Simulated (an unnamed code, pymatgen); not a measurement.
## An unknown phase: cell and symmetry from its lines

Radiation: Cu Kα (mean) X-rays, λ = 1.54184 Å. One phase. Its formula is BeAg.

The pattern is calculated, not measured: kinematic powder X-ray diffraction, neutral independent atoms without anomalous dispersion, Lorentz-polarisation factor of an unpolarised beam without monochromator (pymatgen; isotropic B of 1.14 Å² (Ag) and 2.34 Å² (Be)). Listed are all lines between 5° and 90°.

| 2θ (°) | I |
| --- | --- |
| 30.310 | 100.0 |
| 43.396 | 83.9 |
| 53.848 | 22.2 |
| 63.048 | 11.4 |
| 71.545 | 24.0 |
| 79.638 | 20.1 |

Q: What are the crystal system, the lattice parameters and the possible space groups?

Take 1/d² = (2 sin θ/λ)² for each line. The values are whole multiples N of one number, 0.114997 Å⁻², so the metric is cubic with N = h² + k² + l².

| 2θ (°) | 1/d² (Å⁻²) | N | hkl | a = d√N (Å) |
| --- | --- | --- | --- | --- |
| 30.310 | 0.11500 | 1 | 100 | 2.9488 |
| 43.396 | 0.22999 | 2 | 110 | 2.9489 |
| 53.848 | 0.34499 | 3 | 111 | 2.9489 |
| 63.048 | 0.45999 | 4 | 200 | 2.9489 |
| 71.545 | 0.57498 | 5 | 210 | 2.9489 |
| 79.638 | 0.68998 | 6 | 211 | 2.9489 |

Cell: a = 2.9489 Å; volume 25.6 Å³.

In the true structure no condition holds for general hkl: the lattice is primitive. The space group sets no further condition on zones or rows. Absences alone leave P23, Pm-3, P432, P-43m and Pm-3m; intensities must choose among them.

In the model, 1 formula unit of BeAg fills the cell, 12.8 Å³ a site, density 7.57 g/cm³.

The structure behind the pattern is BeAg in Pm-3m (no. 221):

| site | atom | x | y | z |
| --- | --- | --- | --- | --- |
| 1a | Ag | 0 | 0 | 0 |
| 1b | Be | 1/2 | 1/2 | 1/2 |

The structure is made up (other elements in a known structure type) and was relaxed with DFT (PBE) in that symmetry; it need not be stable.

Wall times of the underlying runs (BeAg), all on 4 threads of Arm Neoverse V2, shared host:

| program | run | level | atoms | k-mesh | cutoff | wall time |
| --- | --- | --- | --- | --- | --- | --- |
| pymatgen | X-ray powder pattern | – | – | – | – | 1 s |
| unnamed code | cell relaxation | PBE | 2 | 9×9×9 | 420 eV | 1.3 s |

[A formula made up here can match a known compound.]
